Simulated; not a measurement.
# From contact to tunnelling in a linear Pt chain, part 2 of 4

How fast does the current decay across a gap in a linear Pt chain?

DFT PBE, plane waves, PAW; relaxation of a chain's period (the session's first sound run).

So far. Step 2 (Relaxing the period): The cell's length comes to 2.352 Å with no moment.

## 3. The perfect wire

This step: DFT PBE, plane waves, PAW; channels and complex bands of a perfect chain.

At the relaxed period the Bloch states of the perfect chain are found at each energy: those that move forward count the open channels, and those that decay describe how a disturbance dies away inside the wire itself. An energy step of 0.035 eV is under the 0.039 eV that the program asks for its thermal average at 300 K.

File input.yaml:

```yaml
crystal:
  lattice:
    - [7.5, 0.0, 0.0]
    - [0.0, 7.5, 0.0]
    - [0.0, 0.0, 2.3515161838]
  atoms:
    - { symbol: Pt, position: [0.5, 0.5, 0.0] }
kpoints:
  mp_grid: { grid: [1, 1, 35] }
scf:
  occupations: { method: fermi_dirac, width: 0.05 }
hamiltonian:
  xc: pbe
output:
  transmission:
    e_range: [-2, 2]
    de: 0.035
    kmesh: [1, 1]
    reduced_basis: true
    leads: [[0, 0]]
```

The run is started by

```
dft run input.yaml --threads 4 --pin off --max-ram 8192MiB --backend cpu --events-out ev --progress --plain --runs-dir out
```

Numbers of over 12 decimals in the logs are rounded to 6 here.

What it wrote:

```text
[...]
Crystal: 1 atoms, lattice volume = 132.273 Å³
Basis set: ecut = 420 eV, 2583 PW (Γ)
Bands: 13, of which v1, the nominal top of the filled ones, is band 9 counted from 1 (8 counted from 0)
Symmetry: 16 space group operations
[...]
k-points: 18 of 35
[...]
SCF iter   1: F=—  HF=-12520.418131 eV  |F-HF|=—  |Δ(HF+E_count)|=         —  Δρ=6.11e-3  dr2=2.49e-2  ethr=1.77e-3  ⟨swp⟩=5.9  Hψ=1342  notcnv=0
[...]
SCF iter   6: F=-12520.422382 eV  HF=-12520.422382 eV  |F-HF|=4.77e-9  |Δ(HF+E_count)|=   2.02e-7  Δρ=2.83e-6  dr2=1.14e-8  ethr=5.56e-10  ⟨swp⟩=3.6  Hψ=888  notcnv=0
SCF 1 converged in 6 iterations: F = -12520.422382 eV  dr2 = 1.14e-8
[...]
transmission: 3 of 18 steps passed
transmission: 6 of 18 steps passed
[...]
transmission: 18 of 18 steps passed
SCF converged after 6 iterations
Free energy (F): -12520.422382 eV
[...]
Internal energy: -12520.413463 eV  (E = F + TS)
E sigma→0 (E₀):  -12520.417922 eV
Entropy (-TS):   -0.008919 eV (-8.919 meV/atom)
Fermi energy:    -2.840839 eV
[...]
--- Band table (eV; the first three rows and the last of 18) ---
  k-point 0: bands = [... 5 lower, -4.5981, -4.4214, -4.4169, -1.9182, -1.9182, 0.7722, 0.7722, 2.7580]
  k-point 1: bands = [... 5 lower, -4.5822, -4.4132, -4.4087, -2.0100, -2.0100, 0.8471, 0.8471, 2.7793]
  k-point 2: bands = [... 5 lower, -4.5347, -4.3887, -4.3844, -2.2584, -2.2584, 1.0470, 1.0470, 2.8434]
  k-point 17: bands = [... 5 lower, -6.9698, -3.2877, -3.2868, -2.4869, 2.2821, 6.5240, 7.5659, 7.5659]
--- Transmission ---
  basis      : 497 plane waves across, 3 finite elements along
  points     : 1, standing for a mesh of 1 x 1
  filling    : by the input's occupations and mesh, since the crystals that have channels conduct as metals do. If one of these is a semiconductor, that mesh has misplaced its level
  energies   : 115 from -2.000000 to 1.990000 eV about the Fermi level, 0.035000 eV apart; the leads are filled to 0.000000 eV, and channels, transmission and decay are at -0.005000 eV
  crystal 0  : Pt1, at the sites [0, 0], period 2.3515 Å: whole cells are its period
    offset         : up to 0.0000 Å between an atom of the period and one for which it stands
    filled         : 24.9 meV under the level at which it is neutral
    channels       : 4.000000e0 a spin
    conductance    : 5.5098e14 S/m² at 300 K; may be off by some 0.0 % by where its bands' edges are placed, 0.0 % from the distance to neutral
```

Elapsed: 5.3 s, on 4 threads of Intel Xeon Platinum 8488C (Sapphire Rapids), shared host; peak memory 0.55 GiB.

The column dr2 measures how far the density is from self-consistency, as an energy; F and HF (Harris–Foulkes) agree once it is small.

Numbers from this step:

```
energy at zero smearing                                  : -12520.4179 eV
channels at the energy nearest the Fermi level, one spin : 4
conductance of the lead as this run defines it           : 4.000 G₀
band gap                                                 : 0 eV
```

Open channels of the lead, one spin against energy, zero at the Fermi level:

| energy (eV) | open channels of the lead, one spin |
| --- | --- |
| -2.000 | 3 |
| -1.895 | 3 |
| -1.790 | 3 |
| -1.685 | 4 |
| -1.615 | 4 |
| -1.510 | 6 |
| -1.405 | 6 |
| -1.300 | 6 |
| -1.195 | 6 |
| -1.090 | 6 |
| -0.985 | 6 |
| -0.915 | 6 |
| -0.810 | 6 |
| -0.705 | 6 |
| -0.600 | 6 |
| -0.495 | 6 |
| -0.390 | 4 |
| -0.285 | 4 |
| -0.215 | 4 |
| -0.110 | 4 |
| -0.005 | 4 |
| 0.100 | 4 |
| 0.205 | 4 |
| 0.310 | 4 |
| 0.415 | 3 |
| 0.485 | 3 |
| 0.590 | 3 |
| 0.695 | 3 |
| 0.800 | 3 |
| 0.905 | 3 |
| 1.010 | 1 |
| 1.115 | 1 |
| 1.185 | 1 |
| 1.290 | 1 |
| 1.395 | 1 |
| 1.500 | 1 |
| 1.605 | 1 |
| 1.710 | 1 |
| 1.815 | 1 |
| 1.885 | 1 |

The slowest values at each energy, most degenerate partners merged, listed up to 1.5 1/Å. Im kz of the slowest decaying states against energy, zero at the Fermi level:

| energy (eV) | decay 1 (Å⁻¹) | decay 2 (Å⁻¹) | decay 3 (Å⁻¹) | decay 4 (Å⁻¹) |
| --- | --- | --- | --- | --- |
| -2.000 | 0.297 | 0.522 | 0.526 | 1.42 |
| -1.790 | 0.109 | 0.377 | 0.381 | 1.40 |
| -1.615 | 0.155 | 0.166 | 1.39 | 1.40 |
| -1.405 | 1.37 | 1.38 | - | - |
| -1.195 | 1.35 | 1.35 | - | - |
| -0.985 | 1.33 | 1.33 | 1.48 | - |
| -0.810 | 1.31 | 1.32 | 1.47 | - |
| -0.600 | 1.29 | 1.29 | 1.45 | - |
| -0.390 | 0.173 | 0.174 | 1.27 | 1.27 |
| -0.215 | 0.347 | 0.347 | 1.25 | 1.25 |
| -0.005 | 0.465 | 0.465 | 1.23 | 1.23 |
| 0.205 | 0.549 | 0.549 | 1.21 | 1.21 |
| 0.415 | 0.0992 | 0.614 | 0.614 | 1.18 |
| 0.590 | 0.204 | 0.659 | 0.659 | 1.16 |
| 0.800 | 0.279 | 0.705 | 0.705 | 1.14 |
| 1.010 | 0.0724 | 0.335 | 0.745 | 0.745 |
| 1.185 | 0.122 | 0.373 | 0.773 | 0.773 |
| 1.395 | 0.157 | 0.412 | 0.804 | 0.804 |
| 1.605 | 0.180 | 0.445 | 0.831 | 0.831 |
| 1.815 | 0.196 | 0.473 | 0.856 | 0.856 |

By hand: the program gives 5.5098 × 10^14 S/m² over the cell's cross-section of 56.25 Å² = 5.625 × 10^-19 m², so one cell conducts 3.099 × 10^-4 S. Divided by G0 = 2e²/h = 7.748 × 10^-5 S this is 4.00 G0, a resistance of 3.23 kΩ.

At the computed energy nearest the Fermi level there are 4 channels a spin, and the thermal average gives 4.00 G₀.

## 4. Transmission, stretch of the bond -0.2 Å, k-mesh 1×1×5

This step: DFT PBE, plane waves, PAW; transmission of a junction in a chain.

System of this step: linear Pt chain. The cell holds 12 atoms: 12 Pt. Its edges and angles: a = 7.500 Å, b = 7.500 Å, c = 28.018 Å, α = 90.0°, β = 90.0°, γ = 90.0°. Vacuum lies along a and b. The structure's axis is c.

The cell is now read as a scatterer between two semi-infinite leads, named by two sites one period apart. The scattering states in its self-consistent potential are matched to the leads' states at each energy. One point across is taken, as for a wire in vacuum.

File input.yaml:

```yaml
crystal:
  lattice:
    - [7.5, 0.0, 0.0]
    - [0.0, 7.5, 0.0]
    - [0.0, 0.0, 28.0181942054]
  atoms:
    - { symbol: Pt, position: [0.5, 0.5, 0.0] }
    - { symbol: Pt, position: [0.5, 0.5, 0.083928185] }
    - { symbol: Pt, position: [0.5, 0.5, 0.16785637] }
    - { symbol: Pt, position: [0.5, 0.5, 0.251784555] }
    - { symbol: Pt, position: [0.5, 0.5, 0.33571274] }
    - { symbol: Pt, position: [0.5, 0.5, 0.419640924] }
    - { symbol: Pt, position: [0.5, 0.5, 0.496430891] }
    - { symbol: Pt, position: [0.5, 0.5, 0.580359076] }
    - { symbol: Pt, position: [0.5, 0.5, 0.66428726] }
    - { symbol: Pt, position: [0.5, 0.5, 0.748215445] }
    - { symbol: Pt, position: [0.5, 0.5, 0.83214363] }
    - { symbol: Pt, position: [0.5, 0.5, 0.916071815] }
kpoints:
  mp_grid: { grid: [1, 1, 5] }
scf:
  occupations: { method: fermi_dirac, width: 0.05 }
hamiltonian:
  xc: pbe
output:
  transmission:
    e_range: [-2, 2]
    de: 0.035
    kmesh: [1, 1]
    reduced_basis: true
    leads: [[11, 0]]
  dos: { projected: true, e_range: [-4, 3] }
  write_potential: true
  write_density: true
  volumetric_format: npy
```

What it wrote:

```text
[...]
Crystal: 12 atoms, lattice volume = 1576.023 Å³
Basis set: ecut = 420 eV, 30805 PW (Γ)
Bands: 130, of which v1, the nominal top of the filled ones, is band 108 counted from 1 (107 counted from 0)
Symmetry: 16 space group operations
[...]
k-points: 3 of 5
[...]
SCF iter   1: F=—  HF=-150244.564464 eV  |F-HF|=—  |Δ(HF+E_count)|=         —  Δρ=6.83e-3  dr2=4.71e-1  ethr=1.77e-3  ⟨swp⟩=6.3  Hψ=1381  notcnv=0  defer=12
[...]
SCF iter   8: F=-150244.604493 eV  HF=-150244.604493 eV  |F-HF|=3.25e-8  |Δ(HF+E_count)|=   8.90e-8  Δρ=1.69e-6  dr2=6.38e-8  ethr=4.63e-11  ⟨swp⟩=24.7  Hψ=1395  notcnv=0
SCF 1 converged in 8 iterations: F = -150244.604493 eV  dr2 = 6.38e-8
[...]
transmission: 35 of 210 steps passed
transmission: 70 of 210 steps passed
[...]
transmission: 210 of 210 steps passed
WARN: The output density's exchange-correlation potential varies sharply where the density is thin. Do not read a vacuum level from v_tot or v_xc, or from such a field of the output density. On a cell that repeats whose density bears no net charge and no dipole along the vacuum's axis use v_es (v_loc + v_h of the components); under efield.dipole_correction with no amplitude use v_es + v_field, which holds any externa [...]
SCF converged after 8 iterations
Free energy (F): -150244.604493 eV
[...]
Internal energy: -150244.461576 eV  (E = F + TS)
E sigma→0 (E₀):  -150244.533035 eV
Entropy (-TS):   -0.142917 eV (-11.910 meV/atom)
Fermi energy:    -2.740857 eV
[...]
--- Band table (eV) ---
  k-point 0: bands = [... 104 lower, -3.2230, -3.2222, -2.6732, -2.6537, -2.5248, -2.5248, -2.4607, -2.4607, ... 18 higher]
  k-point 1: bands = [... 104 lower, -3.2248, -3.1622, -2.7823, -2.7342, -2.7342, -2.5665, -2.4060, -2.3259, ... 18 higher]
  k-point 2: bands = [... 104 lower, -3.1017, -2.9831, -2.9831, -2.9408, -2.9222, -2.6706, -2.4926, -2.4308, ... 18 higher]
--- Transmission ---
  basis      : 497 plane waves across, 35 finite elements along
  points     : 1, standing for a mesh of 1 x 1
[...]
crystal 0  : Pt1, at the sites [11, 0], period 2.3515 Å, over 28.22 Å; its Hamiltonian steps by up to 1.6 meV
[...]
filled         : 8.7 meV over the level at which it is neutral
    channels       : 4.000000e0 a spin
[...]
junction   : crystal 0 to crystal 0, -0.48 to 25.19 Å
    transmission   : 3.926124e0 a spin
    error estimate : 7.083463e-4 a spin from the reduction of the transverse basis, at the most 3.583371e-3 at -0.495000 eV
    conductance    : 5.4075e14 S/m² at 300 K (5.4075e14 on every other energy)
    error estimate : 0.0 % from the energy spacing and 0.0 % from band edges of the leads and from resonances (wavevectors taken as independent; lower de), 0.0 % from the reduction of the transverse basis, 0.0 % from the steps of its leads' Hamiltonians or their offsets (lay more layers), 0.0 % from the distance to neutral
    resistance     : 3.4354e-5 Ω µm² beyond half of each lead's own
```

The job ended after 45 s (4 threads; peak memory 2.9 GiB).

Numbers from this step:

```
energy at zero smearing                                      : -150244.5330 eV
transmission at the energy nearest the Fermi level, one spin : 3.926
step of the lead's Hamiltonian                               : 1.6 meV
conductance of the junction                                  : 3.926 G₀
```

Transmission, one spin against energy, zero at the Fermi level:

| energy (eV) | transmission, one spin |
| --- | --- |
| -2.000 | 2.66 |
| -1.790 | 2.83 |
| -1.615 | 3.34 |
| -1.405 | 5.35 |
| -1.195 | 5.68 |
| -1.055 | 5.75 |
| -0.985 | 5.74 |
| -0.810 | 5.53 |
| -0.600 | 4.61 |
| -0.390 | 3.87 |
| -0.215 | 3.90 |
| -0.005 | 3.93 |
| 0.205 | 3.91 |
| 0.415 | 2.93 |
| 0.590 | 2.89 |
| 0.800 | 2.64 |
| 1.010 | 1.000 |
| 1.185 | 1.000 |
| 1.395 | 1.000 |
| 1.605 | 1.000 |
| 1.815 | 1.000 |

Open channels of the lead, one spin against energy, zero at the Fermi level:

energy (eV), open channels of the lead, one spin and a bar from the least value:
```
    -2.00       3.00 ############
    -1.90       3.00 ############
    -1.79       4.00 ##################
    -1.69       4.00 ##################
    -1.58       6.00 ##############################
    -1.48       6.00 ##############################
    -1.37       6.00 ##############################
    -1.23       6.00 ##############################
    -1.12       6.00 ##############################
    -1.02       6.00 ##############################
    -0.92       6.00 ##############################
    -0.81       6.00 ##############################
    -0.70       6.00 ##############################
    -0.60       6.00 ##############################
    -0.49       6.00 ##############################
    -0.39       4.00 ##################
    -0.28       4.00 ##################
    -0.18       4.00 ##################
    -0.07       4.00 ##################
    -0.01       4.00 ##################
     0.07       4.00 ##################
     0.17       4.00 ##################
     0.28       4.00 ##################
     0.38       3.00 ############
     0.48       3.00 ############
     0.59       3.00 ############
     0.69       3.00 ############
     0.80       3.00 ############
     0.91       1.00 
     1.01       1.00 
     1.11       1.00 
     1.22       1.00 
     1.36       1.00 
     1.47       1.00 
     1.57       1.00 
     1.68       1.00 
     1.78       1.00 
     1.89       1.00 
     1.99       1.00
```

Projected DOS an atom over height of the atomic layer and energy from the Fermi level. Layers: Pt Pt Pt Pt Pt Pt Pt Pt Pt Pt Pt Pt (hydrogen named only where alone); broadened by a Gaussian of 0.15 eV, since few k-points sample the long cell.

Values in states/eV, 22 rows by 12 columns, each cell a mean:
```
0.14 0.14 0.15 0.15 0.15 0.15 0.15 0.15 0.15 0.15 0.14 0.14
0.35 0.36 0.39 0.44 0.47 0.51 0.51 0.47 0.44 0.39 0.36 0.35
0.89 0.90 0.97 1.06 1.15 1.26 1.26 1.15 1.06 0.97 0.90 0.89
1.21 1.15 1.05 1.00 1.01 1.06 1.06 1.01 1.00 1.05 1.15 1.21
1.55 1.47 1.36 1.32 1.33 1.40 1.40 1.33 1.32 1.36 1.47 1.55
1.45 1.58 1.65 1.52 1.33 1.33 1.33 1.33 1.52 1.65 1.58 1.45
1.34 1.57 1.71 1.49 1.21 1.20 1.20 1.21 1.49 1.71 1.57 1.34
2.82 2.77 3.03 3.25 2.48 1.50 1.50 2.48 3.25 3.03 2.77 2.82
4.36 3.98 4.11 4.70 4.47 2.71 2.71 4.47 4.70 4.11 3.98 4.36
3.77 3.55 3.74 3.44 4.07 3.24 3.24 4.07 3.44 3.74 3.55 3.77
3.62 3.86 3.54 3.72 4.19 2.90 2.90 4.19 3.72 3.54 3.86 3.62
4.61 4.86 4.49 5.19 4.72 2.42 2.42 4.72 5.19 4.49 4.86 4.61
4.31 4.54 4.22 3.98 2.87 1.94 1.94 2.87 3.98 4.22 4.54 4.31
1.80 1.68 1.69 1.27 1.88 5.12 5.12 1.88 1.27 1.69 1.68 1.80
0.84 0.73 0.92 0.75 1.56 4.62 4.62 1.56 0.75 0.92 0.73 0.84
0.73 0.61 0.85 0.54 1.00 1.07 1.07 1.00 0.54 0.85 0.61 0.73
0.85 0.64 1.04 0.51 1.11 0.54 0.54 1.11 0.51 1.04 0.64 0.85
0.72 0.81 0.75 0.64 1.00 0.45 0.45 1.00 0.64 0.75 0.81 0.72
0.75 1.25 0.58 0.96 1.22 0.47 0.47 1.22 0.96 0.58 1.25 0.75
1.10 0.86 0.79 1.27 1.21 0.46 0.46 1.21 1.27 0.79 0.86 1.10
1.31 0.84 1.33 1.79 1.25 0.45 0.45 1.25 1.79 1.33 0.84 1.31
0.78 1.49 2.37 2.02 1.18 0.43 0.43 1.18 2.02 2.37 1.49 0.78
```
Columns: height of the atomic layer (Å) from 2.3e-9 to 25.7; rows upwards: energy from the Fermi level (eV) from -3.98 to 1.47.

By hand: the program gives 5.4075 × 10^14 S/m² over the cell's cross-section of 56.25 Å² = 5.625 × 10^-19 m², so one cell conducts 3.042 × 10^-4 S. Divided by G0 = 2e²/h = 7.748 × 10^-5 S this is 3.93 G0, a resistance of 3.29 kΩ.

The conductance is 3.93 G₀, with 4 channels a spin open in the lead. The lead's Hamiltonian steps by 1.6 meV, which the program lets pass, though it counts in the error estimate.

## 5. Transmission between the leads, stretch of the bond 0.3 Å, k-mesh 1×1×5

The bond is now opened by 0.3 Å, the other bonds kept.

The cell differs from the one that the last finished run ended in (c 28.018 → 28.518 Å).

input.yaml, the sections that differ from step 4:

```yaml
crystal:
  lattice:
    - [7.5, 0.0, 0.0]
    - [0.0, 7.5, 0.0]
    - [0.0, 0.0, 28.5181942054]
  atoms:
    - { symbol: Pt, position: [0.5, 0.5, 0.0] }
    - { symbol: Pt, position: [0.5, 0.5, 0.0824567] }
    - { symbol: Pt, position: [0.5, 0.5, 0.1649134] }
    - { symbol: Pt, position: [0.5, 0.5, 0.2473701] }
    - { symbol: Pt, position: [0.5, 0.5, 0.3298268] }
    - { symbol: Pt, position: [0.5, 0.5, 0.4122835] }
    - { symbol: Pt, position: [0.5, 0.5, 0.5052598] }
    - { symbol: Pt, position: [0.5, 0.5, 0.5877165] }
    - { symbol: Pt, position: [0.5, 0.5, 0.6701732] }
    - { symbol: Pt, position: [0.5, 0.5, 0.7526299] }
    - { symbol: Pt, position: [0.5, 0.5, 0.8350866] }
    - { symbol: Pt, position: [0.5, 0.5, 0.9175433] }
# kpoints, scf, hamiltonian, output: as in step 4
```

What it wrote:

```text
[...]
Crystal: 12 atoms, lattice volume = 1604.148 Å³
Basis set: ecut = 420 eV, 31391 PW (Γ)
Bands: 130, of which v1, the nominal top of the filled ones, is band 108 counted from 1 (107 counted from 0)
Symmetry: 16 space group operations
[...]
k-points: 3 of 5
[...]
SCF iter   1: F=—  HF=-150244.633963 eV  |F-HF|=—  |Δ(HF+E_count)|=         —  Δρ=6.37e-3  dr2=1.26e0  ethr=1.77e-3  ⟨swp⟩=6.0  Hψ=1401  notcnv=0  defer=9
[...]
SCF iter  10: F=-150244.648428 eV  HF=-150244.648428 eV  |F-HF|=1.34e-8  |Δ(HF+E_count)|=   1.58e-8  Δρ=7.30e-7  dr2=1.73e-8  ethr=4.63e-11  ⟨swp⟩=4.0  Hψ=769  notcnv=0
SCF 1 converged in 10 iterations: F = -150244.648428 eV  dr2 = 1.73e-8
[...]
transmission: 36 of 216 steps passed
transmission: 72 of 216 steps passed
[...]
transmission: 216 of 216 steps passed
[...]
SCF converged after 10 iterations
Free energy (F): -150244.648428 eV
[...]
Internal energy: -150244.494262 eV  (E = F + TS)
E sigma→0 (E₀):  -150244.571345 eV
Entropy (-TS):   -0.154166 eV (-12.847 meV/atom)
Fermi energy:    -2.847986 eV
[...]
--- Band table (eV) ---
  k-point 0: bands = [... 104 lower, -3.2791, -3.2780, -2.8038, -2.7618, -2.6729, -2.6729, -2.5717, -2.5717, ... 18 higher]
  k-point 1: bands = [... 104 lower, -3.2794, -3.2077, -2.8923, -2.8422, -2.8422, -2.6934, -2.5410, -2.4424, ... 18 higher]
  k-point 2: bands = [... 104 lower, -3.1991, -3.0576, -3.0576, -3.0274, -2.9983, -2.7563, -2.6301, -2.5634, ... 18 higher]
--- Transmission ---
  basis      : 497 plane waves across, 36 finite elements along
  points     : 1, standing for a mesh of 1 x 1
[...]
filled         : 12.5 meV under the level at which it is neutral
    channels       : 4.000000e0 a spin
[...]
junction   : crystal 0 to crystal 0, -0.48 to 25.69 Å
    transmission   : 3.725623e0 a spin
[...]
conductance    : 5.1301e14 S/m² at 300 K (5.1301e14 on every other energy)
[...]
resistance     : 1.3436e-4 Ω µm² beyond half of each lead's own
```

It took 32 s on 4 threads; peak memory 2.9 GiB; 1.9 min of CPU time.

Numbers from this step:

```yaml
energy_at_zero_smearing: -150244.5713 eV
transmission_at_the_energy_nearest_the_fermi_level_one_spin: 3.726
step_of_the_lead_s_hamiltonian: 4.2 meV
conductance_of_the_junction: 3.724 G₀
```

Table of transmission, one spin by energy, zero at the Fermi level:

energy (eV), transmission, one spin and a bar from the least value:
```
   -2.000       2.21 ########
   -1.895       2.26 #########
   -1.790       2.32 #########
   -1.685       2.44 ##########
   -1.615       2.50 ##########
   -1.510       2.65 ###########
   -1.405       2.82 #############
   -1.300       3.03 ##############
   -1.195       3.23 ###############
   -1.090       3.43 #################
   -0.985       3.71 ###################
   -0.915       3.93 ####################
   -0.810       4.24 ######################
   -0.705       4.60 #########################
   -0.600       5.37 ##############################
   -0.495       3.97 ####################
   -0.390       3.52 #################
   -0.285       3.58 ##################
   -0.215       3.62 ##################
   -0.110       3.68 ##################
   -0.005       3.73 ###################
    0.100       3.74 ###################
    0.205       3.67 ##################
    0.310       3.15 ###############
    0.415       2.78 ############
    0.485       2.74 ############
    0.590       2.66 ###########
    0.695       2.49 ##########
    0.800       2.12 ########
    0.905       1.16 #
    1.010       0.99 
    1.115       0.99 
    1.185       0.99 
    1.290       1.00 
    1.395       1.00 
    1.500       1.00 
    1.605       1.00 
    1.710       1.00 
    1.815       1.00 
    1.885       1.00
```

Projected DOS an atom over height of the atomic layer and energy from the Fermi level. Layers: Pt Pt Pt Pt Pt Pt Pt Pt Pt Pt Pt Pt (hydrogen named only where alone); broadened by a Gaussian of 0.15 eV, since few k-points sample the long cell.

Ten even steps from '_' (0.13 states/eV) to '@' (6.19 states/eV), each cell a mean:
```
________________________
________________________
..........____..........
........................
..::::::::::::::::::::..
::::::::::::::::::::::::
::::..::::----::::..::::
======--==%%%%==--======
**##**++++@@@@++++**##**
++++++**==####==**++++++
**++**++********++**++**
######**@@====@@**######
****##%%**::::**%%##****
::--::--..::::..--::--::
__..__..__....__..__..__
....__..__....__..__....
______..__....__..______
..__::__........__::__..
......__........__......
..::..__::....::__..::..
::..__::::....::::__..::
....::==--____--==::....
```
Columns: height of the atomic layer (Å) from 0 to 26.2 (not evenly spaced); rows upwards: energy from the Fermi level (eV) from -3.98 to 1.47.

The conductance is 3.72 G₀, with 4 channels a spin open in the lead. The conductance is 0.95 times that of the last run that gave one. The lead's Hamiltonian steps by 4.2 meV, which the program lets pass, though it counts in the error estimate.

(Continued in part 3 of 4.)

[Logs are printed without paths, hosts, clocks, repeated set-up lines and the standing remarks that a program may print on its own settings, such as how far it seeks lower states.]

[Hosts, paths, dates, database ids (printed as entryN), source tags and the programs' standing remarks are cut or masked in the printed files.]
